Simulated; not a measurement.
# Calculated records

Some values are withheld and marked by numbers in brackets.

```
NaCl (model cell, started as NiAs type): phonons and vibrational spectra
1.0
     3.88496    0.00000    0.00000
    -1.94248    3.36447    0.00000
     0.00000    0.00000    6.74813
Na Cl
2 2
Direct
  0.00000 0.00000 0.00000
  0.00000 0.00000 0.50000
  0.33333 0.66667 0.25000
  0.66667 0.33333 0.75000
# method: DFT PBEsol, scalar-relativistic, plane waves, PAW
# program: unnamed code
# settings of one run: cutoff 420 eV, 6×6×4 k-mesh, 2×2×1 q-mesh, fixed occupations
# cost: 4 runs, 2.3 min in all on 4 threads of Arm Neoverse V2, shared host (the runs of this entry)
# notes: The structure was built from a prototype and need not be the compound’s stable phase. The program’s warnings: phonon interpolation lacks quadrupole term. The q mesh is too sparse to interpolate, so only the solved wavevectors are given. The program warns that the interpolation holds no quadrupole term, so branches close to Γ can be off in this crystal. The starting cell was built on a prototype and not taken from a measurement, so the phase need not exist. These are harmonic frequencies at zero temperature: anharmonic shifts, linewidths and thermal expansion are left out.
# space group after relaxation (within 0.01 Å): P6_3/mmc
# volume per atom: 22.1 Å³
# gap on the k-mesh: 4.90 eV
# highest optical mode at the zone centre (no LO-TO term): [2]
# top of the zone-centre spectrum with the field: [1]
# lowest optical zone-centre mode: 111 cm⁻¹
# mean high-frequency dielectric constant: 2.56
# mean static dielectric constant: 6.06
# largest Born charge (third of the trace): 1.09 e
# lowest mode on the q mesh (acoustic modes at Γ apart): 75.2 cm⁻¹
# imaginary modes on the 2×2×1 q mesh: none
```

**Question.** What are the withheld values?

[1] top of the zone-centre spectrum with the field (NaCl (model cell, started as NiAs type)): 261 cm⁻¹. With the macroscopic field of the longitudinal modes the top of the zone-centre spectrum lies at 261 cm⁻¹, against 240 cm⁻¹ without it.
[2] highest optical mode at the zone centre (no LO-TO term) (NaCl (model cell, started as NiAs type)): 240 cm⁻¹. Without the field, the optical modes at Γ span 111 to 240 cm⁻¹.

[Logs are printed without paths, hosts, clocks, repeated set-up lines and the standing remarks that a program may print on its own settings, such as how far it seeks lower states.]

[Hosts, paths, dates, database ids (printed as entryN), source tags and the programs' standing remarks are cut or masked in the printed files.]
